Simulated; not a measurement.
# (ZnS)1(ZnSe)3 [0001] superlattice, started as wurtzite: phonon inputs changed

Wanted: the effect of changed and faulty phonon settings on (ZnS)1(ZnSe)3 [0001] superlattice, started as wurtzite.

Method: DFT LDA, scalar-relativistic, plane waves, PAW.

The structure was built from a prototype and need not be the compound's stable phase.

## (1) Starting point

The structure is trigonal, space group P3m1 (No. 156). Conventional cell: a = 3.881 Å, b = 3.881 Å, c = 12.767 Å, α = 90.00°, β = 90.00°, γ = 120.00°. S has 4 Zn at 2.30 to 2.34 Å nearest. Nearest to Se lie 4 Zn at 2.39 to 2.42 Å. Nearest to Se lie 4 Zn at 2.39 to 2.41 Å. Nearest to Se lie 4 Zn at 2.40 to 2.41 Å. Nearest to Zn lie 1 S at 2.30 Å and 3 Se at 2.40 Å. Zn has 3 S at 2.34 Å and 1 Se at 2.42 Å nearest. Farther neighbours and most contacts between anions are not listed.

## (2) Linear response at the zone centre

The cell comes from relaxations at this level that are not shown. The zone centre is the only wavevector solved here; it holds the modes that light can see, as far as symmetry allows. The response to a homogeneous field gives the Born charges and the dielectric tensor, and its change with displacement the Raman tensors.

Contents of input.yaml:

```yaml
crystal:
  lattice:
    - [3.8805206066, 0.0, 0.0]
    - [-1.9402603033, 3.3606294252, 0.0]
    - [0.0, 0.0, 12.7667646843]
  atoms:
    - { symbol: S, position: [0.3333333333, 0.6666666667, 0.1883523312] }
    - { symbol: Se, position: [0.6666666667, 0.3333333333, 0.4318404075] }
    - { symbol: Se, position: [0.3333333333, 0.6666666667, 0.6867349509] }
    - { symbol: Se, position: [0.6666666667, 0.3333333333, 0.9415529962] }
    - { symbol: Zn, position: [0.3333333333, 0.6666666667, 0.0083891518] }
    - { symbol: Zn, position: [0.6666666667, 0.3333333333, 0.2422917072] }
    - { symbol: Zn, position: [0.3333333333, 0.6666666667, 0.4979874219] }
    - { symbol: Zn, position: [0.6666666667, 0.3333333333, 0.7528510335] }
kpoints:
  mp_grid: { grid: [9, 9, 2] }
hamiltonian:
  xc: lda
scf:
  occupations: { method: fixed }
output:
  eigenvalues: true
phonons:
  method: dfpt
  dielectric: true
  rigid_motions: translations
  raman: true
```

The run is started by

```bash
dft run input.yaml --threads 8 --pin off --max-ram 14336MiB --backend cpu --events-out ev --progress --plain --runs-dir out
```

Numbers of over 12 decimals in the logs are rounded to 6 here.

Log:

```text
Engine: dft, x86_64-unknown-linux-gnu
Pseudopotentials: kind: paw
Pseudopotential: S, paw, valence charge 6, recommended cutoff 420 eV (normal), S.paw
Pseudopotential: Se, paw, valence charge 16, recommended cutoff 420 eV (normal), Se.paw
Pseudopotential: Zn, paw, valence charge 12, recommended cutoff 420 eV (normal), Zn.paw
Functional definition: SPW92
  exchange = slater_x
  correlation = pw_c
Crystal: 8 atoms, lattice volume = 166.491 Å³
Basis set: ecut = 420 eV, 3283 PW (Γ), exchange–correlation on 54×54×180 points (8 copies of the dense FFT grid, shifted against one another)
Bands: 62, of which v1, the nominal top of the filled ones, is band 51 counted from 1 (50 counted from 0)
Symmetry: 6 space group operations
k-points: 50 of 162 (irreducible under 2 space group operations, time reversal used)
Non-local potential: S, projectors of the file, l = 0: 2, l = 1: 2, l = 2: 2
Non-local potential: Se, projectors of the file, l = 0: 2, l = 1: 2, l = 2: 3, l = 3: 1
Non-local potential: Zn, projectors of the file, l = 0: 2, l = 1: 2, l = 2: 3, l = 3: 1
PAW form: soft (Blöchl's): semilocal exchange-correlation on the pseudo side does not see the compensation charge
PAW frozen core: S, regenerated for the run's functional, and the local potential with it (the file was generated under x = pbe(κ = 0.804, μ = 0.219515), c = pbe(β = 0.066725))
PAW frozen core: Se, regenerated for the run's functional, and the local potential with it (the file was generated under x = pbe(κ = 0.804, μ = 0.219515), c = pbe(β = 0.066725))
PAW frozen core: Zn, regenerated for the run's functional, and the local potential with it (the file was generated under x = pbe(κ = 0.804, μ = 0.219515), c = pbe(β = 0.066725))
PAW one-centre angular grid: S, 110 points (default); XC on 64 Gauss nodes
PAW one-centre angular grid: Se, 590 points (default); XC on 64 Gauss nodes
PAW one-centre angular grid: Zn, 590 points (default); XC on 64 Gauss nodes
Initial density: superposition of atomic densities (neutral atoms: chi_scale 0, normalization atom), corrected by the library's trained network
Initial wavefunctions: pseudopotential atomic-orbital guess
Functional: x = slater, c = lda
SCF iter   1: F=—  HF=-30009.895913 eV  |F-HF|=—  |Δ(HF+E_count)|=         —  Δρ=5.80e-3  dr2=3.89e-2  ethr=1.77e-3  ⟨swp⟩=4.9  Hψ=10707  notcnv=0  defer=432
preconditioner: auto → Resta (q_TF=auto, 2.514 Å⁻¹)  ε∞=5.8  [insulator: Δε(μ)=1.338 eV  Ē_g=11.192 eV  n_scr=52 (ndim 8)  ℏωp=24.4 eV  f_vac=0.077  ε∞_Penn≈5.8]
SCF iter   2: F=—  HF=-30009.885602 eV  |F-HF|=—  |Δ(HF+E_count)|=   1.03e-2  Δρ=2.59e-3  dr2=1.01e-2  ethr=3.81e-5  ⟨swp⟩=2.0  Hψ=5300  notcnv=0  defer=450
SCF iter   3: F=—  HF=-30009.883926 eV  |F-HF|=—  |Δ(HF+E_count)|=   1.68e-3  Δρ=1.85e-3  dr2=2.74e-3  ethr=9.92e-6  ⟨swp⟩=2.0  Hψ=4523  notcnv=0  defer=450
SCF iter   4: F=—  HF=-30009.882768 eV  |F-HF|=—  |Δ(HF+E_count)|=   1.16e-3  Δρ=3.59e-4  dr2=1.77e-4  ethr=2.69e-6  ⟨swp⟩=2.0  Hψ=4519  notcnv=0  defer=450
SCF iter   5: F=—  HF=-30009.882767 eV  |F-HF|=—  |Δ(HF+E_count)|=   1.53e-6  Δρ=8.24e-5  dr2=1.41e-5  ethr=1.73e-7  ⟨swp⟩=2.6  Hψ=5090  notcnv=0  defer=281
SCF iter   6: F=—  HF=-30009.882773 eV  |F-HF|=—  |Δ(HF+E_count)|=   6.07e-6  Δρ=3.18e-5  dr2=1.90e-6  ethr=1.38e-8  ⟨swp⟩=2.6  Hψ=5470  notcnv=0  defer=281
SCF iter   7: F=—  HF=-30009.882775 eV  |F-HF|=—  |Δ(HF+E_count)|=   1.86e-6  Δρ=2.94e-5  dr2=8.90e-7  ethr=1.86e-9  ⟨swp⟩=2.0  Hψ=5319  notcnv=0  defer=281
SCF iter   8: F=—  HF=-30009.882774 eV  |F-HF|=—  |Δ(HF+E_count)|=   5.27e-7  Δρ=6.56e-6  dr2=5.61e-8  ethr=8.73e-10  ⟨swp⟩=2.0  Hψ=4419  notcnv=0  defer=281
SCF iter   9: F=—  HF=-30009.882774 eV  |F-HF|=—  |Δ(HF+E_count)|=   1.48e-8  Δρ=1.90e-6  dr2=6.20e-9  ethr=5.50e-11  ⟨swp⟩=2.0  Hψ=5319  notcnv=0  defer=281
SCF iter  10: F=—  HF=-30009.882774 eV  |F-HF|=—  |Δ(HF+E_count)|=  2.91e-10  Δρ=5.84e-7  dr2=6.40e-10  ethr=6.08e-12  ⟨swp⟩=2.0  Hψ=5319  notcnv=0  defer=281
SCF iter  11: F=—  HF=-30009.882774 eV  |F-HF|=—  |Δ(HF+E_count)|=  2.18e-10  Δρ=2.55e-7  dr2=1.11e-10  ethr=1.00e-12  ⟨swp⟩=13.8  Hψ=22063  notcnv=0
SCF iter  12: F=—  HF=-30009.882774 eV  |F-HF|=—  |Δ(HF+E_count)|=  5.82e-11  Δρ=2.53e-7  dr2=6.29e-11  ethr=1.00e-12  ⟨swp⟩=6.7  Hψ=16524  notcnv=0
SCF iter  13: F=-30009.882774 eV  HF=-30009.882774 eV  |F-HF|=0.00e0  |Δ(HF+E_count)|=  5.09e-11  Δρ=6.69e-8  dr2=5.55e-12  ethr=1.00e-12  ⟨swp⟩=6.1  Hψ=15743  notcnv=0
SCF 1 converged in 13 iterations: F = -30009.882774 eV  dr2 = 5.55e-12
  greatest PAW one-centre occupation: 1.000 electrons in one spin orbital (limit 2), on the Se atom at site 2 (counted from 0), in its partial waves of l = 2
NSCF: frozen V_eff on 4 k-points
DFPT response loops at Γ: preconditioner auto → Resta (q_TF=auto, 2.514 Å⁻¹)  ε∞=6.6 (no band partly filled); β = 1.00, the filter's whole step (`scf.mixing.beta` (0.50) is not read by the response loops at its default; to damp them type it under 1.00, their step now; it binds the ground state too); Broyden in place of MSR1
── the response to a field inside a basis, on 12×12×4 k-points: an SCF that follows is theirs, and a resumed run solves both again ──
Bands: 52, of which v1, the nominal top of the filled ones, is band 51 counted from 1 (50 counted from 0)
k-points: 156
Initial density: handed on by an earlier stage of this run
Initial wavefunctions: pseudopotential atomic-orbital guess (no wavefunctions were taken with the density)
Eigensolver: Dense (156 Hₖ)
SCF iter   1: F=—  HF=-30009.601185 eV  |F-HF|=—  |Δ(HF+E_count)|=         —  Δρ=6.32e-4  dr2=2.52e-4  ethr=1.00e-1
preconditioner: auto → Resta (q_TF=auto, 2.514 Å⁻¹)  ε∞=8.1  [insulator: Δε(μ)=1.418 eV  Ē_g=9.196 eV  n_scr=52 (ndim 8)  ℏωp=24.4 eV  f_vac=0.069  ε∞_Penn≈8.1]
SCF iter   2: F=—  HF=-30009.601091 eV  |F-HF|=—  |Δ(HF+E_count)|=   9.42e-5  Δρ=3.36e-4  dr2=9.88e-5  ethr=2.48e-7
SCF iter   3: F=—  HF=-30009.601079 eV  |F-HF|=—  |Δ(HF+E_count)|=   1.12e-5  Δρ=1.80e-4  dr2=2.86e-5  ethr=9.69e-8
SCF iter   4: F=—  HF=-30009.601080 eV  |F-HF|=—  |Δ(HF+E_count)|=   3.43e-7  Δρ=3.66e-5  dr2=2.73e-6  ethr=2.80e-8
SCF iter   5: F=—  HF=-30009.601079 eV  |F-HF|=—  |Δ(HF+E_count)|=   3.68e-7  Δρ=1.51e-5  dr2=4.50e-7  ethr=2.67e-9
SCF iter   6: F=—  HF=-30009.601079 eV  |F-HF|=—  |Δ(HF+E_count)|=   1.70e-8  Δρ=9.48e-6  dr2=9.92e-8  ethr=4.41e-10
SCF iter   7: F=—  HF=-30009.601079 eV  |F-HF|=—  |Δ(HF+E_count)|=   2.78e-8  Δρ=2.73e-6  dr2=1.09e-8  ethr=9.73e-11
SCF iter   8: F=—  HF=-30009.601079 eV  |F-HF|=—  |Δ(HF+E_count)|=   2.35e-9  Δρ=8.49e-7  dr2=1.63e-9  ethr=1.07e-11
SCF iter   9: F=—  HF=-30009.601079 eV  |F-HF|=—  |Δ(HF+E_count)|=   1.20e-9  Δρ=3.28e-7  dr2=1.93e-10  ethr=1.60e-12
SCF iter  10: F=—  HF=-30009.601079 eV  |F-HF|=—  |Δ(HF+E_count)|=  9.46e-11  Δρ=3.37e-7  dr2=1.15e-10  ethr=1.00e-12
SCF iter  11: F=-30009.601079 eV  HF=-30009.601079 eV  |F-HF|=7.28e-12  |Δ(HF+E_count)|=  7.28e-11  Δρ=5.43e-8  dr2=6.70e-12  ethr=1.00e-12
SCF 1 converged in 11 iterations: F = -30009.601079 eV  dr2 = 6.70e-12
  greatest PAW one-centre occupation: 1.000 electrons in one spin orbital (limit 2), on the Se atom at site 1 (counted from 0), in its partial waves of l = 2
DFPT response loops at Γ: preconditioner auto → Resta (q_TF=auto, 2.514 Å⁻¹)  ε∞=6.5 (no band partly filled); β = 1.00, the filter's whole step (`scf.mixing.beta` (0.50) is not read by the response loops at its default; to damp them type it under 1.00, their step now; it binds the ground state too); Broyden in place of MSR1
DFPT response loops at Γ: mixed as the last ones told, above
WARN: field response: ε∞ stands inside a basis, on 12×12×4 points; the force constants stand on the 9×9×2 k-mesh, whose period is 9.05 times the interband length at k = (0.0000, 0.0000, 0.0000), direct gap 1.357 eV, under 14: take them and everything formed from them as unconverged, and compare with a denser kpoints.mp_grid
SCF converged after 13 iterations
Free energy (F): -30009.882774 eV
Harris-Foulkes:  -30009.882774 eV  (|F-HF|=0.00e0)
Internal energy: -30009.882774 eV  (E = F + TS)
E sigma→0 (E₀):  -30009.882774 eV
Fermi energy:    7.143755 eV
--- Per-component energies (eV) ---
  E_band       = -1124.168534
  E_kinetic    = 996.628330
  E_local      = -15685.005443  (includes V_loc(G=0)·N_el)
  E_nonlocal   = 728.074417
  E_hartree    = 7195.906662
  E_xc         = -951.915986
  E_vxc        = -600.944074  (∫ρ·V_xc dr)
  E_paw        = -13073.532237  (= ΣΔE_a)
  E_vpaw       = -954.731710  (= ΣTr[D̂ρ^β])
  E_aug_tail   = -0.003214  (compensation charges beyond the density's cutoff)
  E_ewald      = -9233.069153
  E_core_change = 13.033850  (= ΣΔE_core)
  E_smearing   = -0.000000  (= −TS)
  E_closure    = 0.000000  (closes the sum)
  Σ components = -30009.882774   (vs F -30009.882774, Δ=0.00e0)
--- Band table (eV; the first three rows and the last of 50) ---
  k-point 0: bands = [... 47 lower, 6.7180, 6.9029, 7.1438, 7.1438, 8.5007, 9.4162, 9.9463, 10.1231, ... 7 higher]
  k-point 1: bands = [... 47 lower, 6.8689, 6.8689, 7.0723, 7.0723, 9.2737, 9.6564, 9.7631, 9.8029, ... 7 higher]
  k-point 2: bands = [... 47 lower, 6.2903, 6.5349, 6.7901, 7.0161, 9.2890, 10.0783, 10.5984, 10.7710, ... 7 higher]
  k-point 49: bands = [... 47 lower, 5.1121, 5.2829, 5.7142, 5.8811, 10.8438, 10.9030, 11.5583, 11.7481, ... 7 higher]
--- Phonons (Γ-DFPT): 16 representative perturbations + reference, on 50 of 162 k-points (Σ response iterations 65) ---
  k mesh reduced under 2 symmetry operations, with k and −k counted as one. Each operation leaves every solved perturbation unchanged. A smaller set is not considered because the run solves the response to a homogeneous field
  ASR residual: 8.600e-5 → 0.000e0 eV/Å²; symmetrization residual: 4.180e-5 eV/Å²
  ASR residual per site (eV/Å²): 5.53e-5 2.94e-5 3.54e-5 8.60e-5 8.15e-5 3.95e-5 1.84e-5 2.72e-5
  Γ frequencies (cm⁻¹): 0.00 0.00 0.00 44.18 44.18 46.56 46.56 59.35 59.35 119.60 128.38 184.30 219.15 221.75 221.75 223.29 223.29 225.49 225.49 233.41 245.52 265.14 265.14 323.91
  ε∞ (high-frequency dielectric tensor):
        6.986993     0.000000    -0.000000
        0.000000     6.986993    -0.000000
       -0.000000    -0.000000     7.097492
  ε⁰ (static dielectric tensor: ions relaxed, cell fixed):
        9.412582    -0.000000     0.000000
       -0.000000     9.412582    -0.000000
        0.000000    -0.000000     9.907556
  ε⁰ − ε∞ (ionic part):
        2.425589    -0.000000     0.000000
       -0.000000     2.425589    -0.000000
        0.000000    -0.000000     2.810064
  softest optical mode at Γ: 44.18 cm⁻¹; the repairs (sum rule, projections) moved no ω² at Γ by more than (3.00 cm⁻¹)²
  Born effective charges Z* (e; rows j = field, columns β = displacement):
    site 0:
        -1.99294    0.00000    0.00000
        -0.00000   -1.99294    0.00000
         0.00000    0.00000   -2.21284
    site 1:
        -1.83263    0.00000    0.00000
         0.00000   -1.83263   -0.00000
         0.00000   -0.00000   -1.94500
    site 2:
        -1.84190    0.00000   -0.00000
        -0.00000   -1.84190    0.00000
        -0.00000    0.00000   -1.91968
    site 3:
        -1.83470    0.00000    0.00000
         0.00000   -1.83470   -0.00000
         0.00000   -0.00000   -1.94579
    site 4:
         1.89107   -0.00000    0.00000
         0.00000    1.89107    0.00000
         0.00000    0.00000    1.97623
    site 5:
         1.91624    0.00000   -0.00000
         0.00000    1.91624   -0.00000
         0.00000   -0.00000    2.18185
    site 6:
         1.84385    0.00000   -0.00000
         0.00000    1.84385    0.00000
         0.00000    0.00000    1.92948
    site 7:
         1.85101    0.00000    0.00000
         0.00000    1.85101   -0.00000
         0.00000   -0.00000    1.93576
  Z* charge neutrality: 2.751e-2 e pre-enforcement
  solved inside a basis spanned on kpoints, on 12×12×4 k-points transformed towards the longest dipole: ε∞ is read to err by 4.9e-2, Z* by 2.8e-2 e (field_mesh: kpoints solves on kpoints); Z* is corrected for what the basis lacks
  Raman tensors (in the event stream and the table raman_tensors.tsv): an entry may err by 1.7e0 Å², one of the second-order susceptibility by 1.6e1 pm/V (basis, points and sum rule); their sum over the sites missed zero by 1.826e-2 Å² ahead of its enforcement
  optical modes at Γ without the LO–TO term, one row a degenerate level:
      ω (cm⁻¹)  modes    IR ((D/Å)²/amu)  static Raman (Å⁴/amu)  depolarisation
         44.18      2             0.0002                 0.0512           0.750
         46.56      2             0.0001                 0.0786           0.750
         59.35      2             0.0016                 0.0610           0.750
        119.60      1             0.0241                 4.7253           0.012
        128.38      1             0.0197                 0.1392           0.041
        184.30      1             0.0002                 6.6649           0.009
        219.15      1             6.8604                 1.3593           0.130
        221.75      2             1.2775                 0.0448           0.750
        223.29      2             0.0000                 0.0457           0.750
        225.49      2            11.6901                 0.3385           0.750
        233.41      1             2.2719                 0.8131           0.000
        245.52      1             0.0274                10.4553           0.008
        265.14      2             8.5909                 4.6027           0.750
        323.91      1             3.3017                 4.5893           0.274
  optical modes at Γ + LO–TO along q̂ = [1.0000, 0.0000, 0.0000]:
      ω (cm⁻¹)  modes    IR ((D/Å)²/amu)  static Raman (Å⁴/amu)  depolarisation
         44.18      1             0.0001                 0.0256           0.750
         44.18      1             0.0000                 0.0250           0.750
         46.56      1             0.0000                 0.0393           0.750
         46.56      1             0.0000                 0.0395           0.750
         59.35      1             0.0008                 0.0305           0.750
         59.35      1             0.0004                 0.0280           0.750
        119.60      1             0.0241                 4.7253           0.012
        128.38      1             0.0197                 0.1392           0.041
        184.30      1             0.0002                 6.6649           0.009
        219.15      1             6.8604                 1.3593           0.130
        221.75      1             0.6388                 0.0224           0.750
        222.06      1             0.0085                 0.0879           0.750
        223.29      1             0.0000                 0.0228           0.750
        223.29      1             0.0000                 0.0226           0.750
        225.49      1             5.8450                 0.1693           0.750
        233.41      1             2.2719                 0.8131           0.000
        240.76      1             1.9595                 1.0508           0.750
        245.52      1             0.0274                10.4553           0.008
        265.14      1             4.2955                 2.3013           0.750
        287.76      1             8.8117                 2.2498           0.750
        323.91      1             3.3017                 4.5893           0.274
  optical modes at Γ + LO–TO along q̂ = [0.0000, 1.0000, 0.0000]:
      ω (cm⁻¹)  modes    IR ((D/Å)²/amu)  static Raman (Å⁴/amu)  depolarisation
         44.18      1             0.0001                 0.0256           0.750
         44.18      1             0.0000                 0.0250           0.750
         46.56      1             0.0000                 0.0393           0.750
         46.56      1             0.0000                 0.0395           0.750
         59.35      1             0.0008                 0.0305           0.750
         59.35      1             0.0004                 0.0280           0.750
        119.60      1             0.0241                 4.7253           0.012
        128.38      1             0.0197                 0.1392           0.041
        184.30      1             0.0002                 6.6649           0.009
        219.15      1             6.8604                 1.3593           0.130
        221.75      1             0.6388                 0.0224           0.750
        222.06      1             0.0085                 0.0879           0.750
        223.29      1             0.0000                 0.0228           0.750
        223.29      1             0.0000                 0.0226           0.750
        225.49      1             5.8450                 0.1693           0.750
        233.41      1             2.2719                 0.8131           0.000
        240.76      1             1.9595                 1.0508           0.750
        245.52      1             0.0274                10.4553           0.008
        265.14      1             4.2955                 2.3013           0.750
        287.76      1             8.8117                 2.2498           0.750
        323.91      1             3.3017                 4.5893           0.274
  optical modes at Γ + LO–TO along q̂ = [0.0000, 0.0000, 1.0000]:
      ω (cm⁻¹)  modes    IR ((D/Å)²/amu)  static Raman (Å⁴/amu)  depolarisation
         44.18      2             0.0002                 0.0512           0.750
         46.56      2             0.0001                 0.0786           0.750
         59.35      2             0.0016                 0.0610           0.750
        119.72      1             0.0100                 4.9975           0.022
        128.47      1             0.0082                 0.1531           0.206
        184.30      1             0.0000                 6.6793           0.009
        221.75      2             1.2775                 0.0448           0.750
        223.29      2             0.0000                 0.0457           0.750
        225.49      2            11.6901                 0.3385           0.750
        228.55      1             0.3655                 4.4362           0.212
        245.36      1             0.0733                11.3260           0.033
        254.55      1             6.2438                19.1631           0.741
        265.14      2             8.5909                 4.6027           0.750
        336.15      1             5.8047                11.1840           0.218
```

Elapsed: 16 min, on 8 threads of Intel Xeon 6975P-C (Granite Rapids), shared host; peak memory 5.9 GiB.

Reading the cycles: dr2 is the Hartree energy of the density residual (eV), the measure of convergence; HF is the Harris–Foulkes estimate of the energy, which meets the free energy F at convergence.

This step gave:

```
gap on the k-mesh                                       : 1.357 eV
volume per atom                                         : 20.81 Å³
sum-rule residual before enforcement                    : 8.60e-5 eV/Å²
miss of the charge sum rule                             : 0.02751 e
estimated error of the dielectric tensor                : 0.04945
estimated error of the Born charges                     : 0.02793 e
point group                                             : 3m
highest optical mode at the zone centre (no LO-TO term) : 323.9 cm⁻¹
lowest optical zone-centre mode                         : 44.18 cm⁻¹
mean high-frequency dielectric constant                 : 7.024
largest Born charge (third of the trace)                : -2.066 e
mean static dielectric constant                         : 9.578
top of the zone-centre spectrum with the field          : 336.1 cm⁻¹
```

(Continued in part 2 of 2.)

[Logs are printed without paths, hosts, clocks, repeated set-up lines and the standing remarks that a program may print on its own settings, such as how far it seeks lower states.]

[Hosts, paths, dates, database ids (printed as entryN), source tags and the programs' standing remarks are cut or masked in the printed files.]
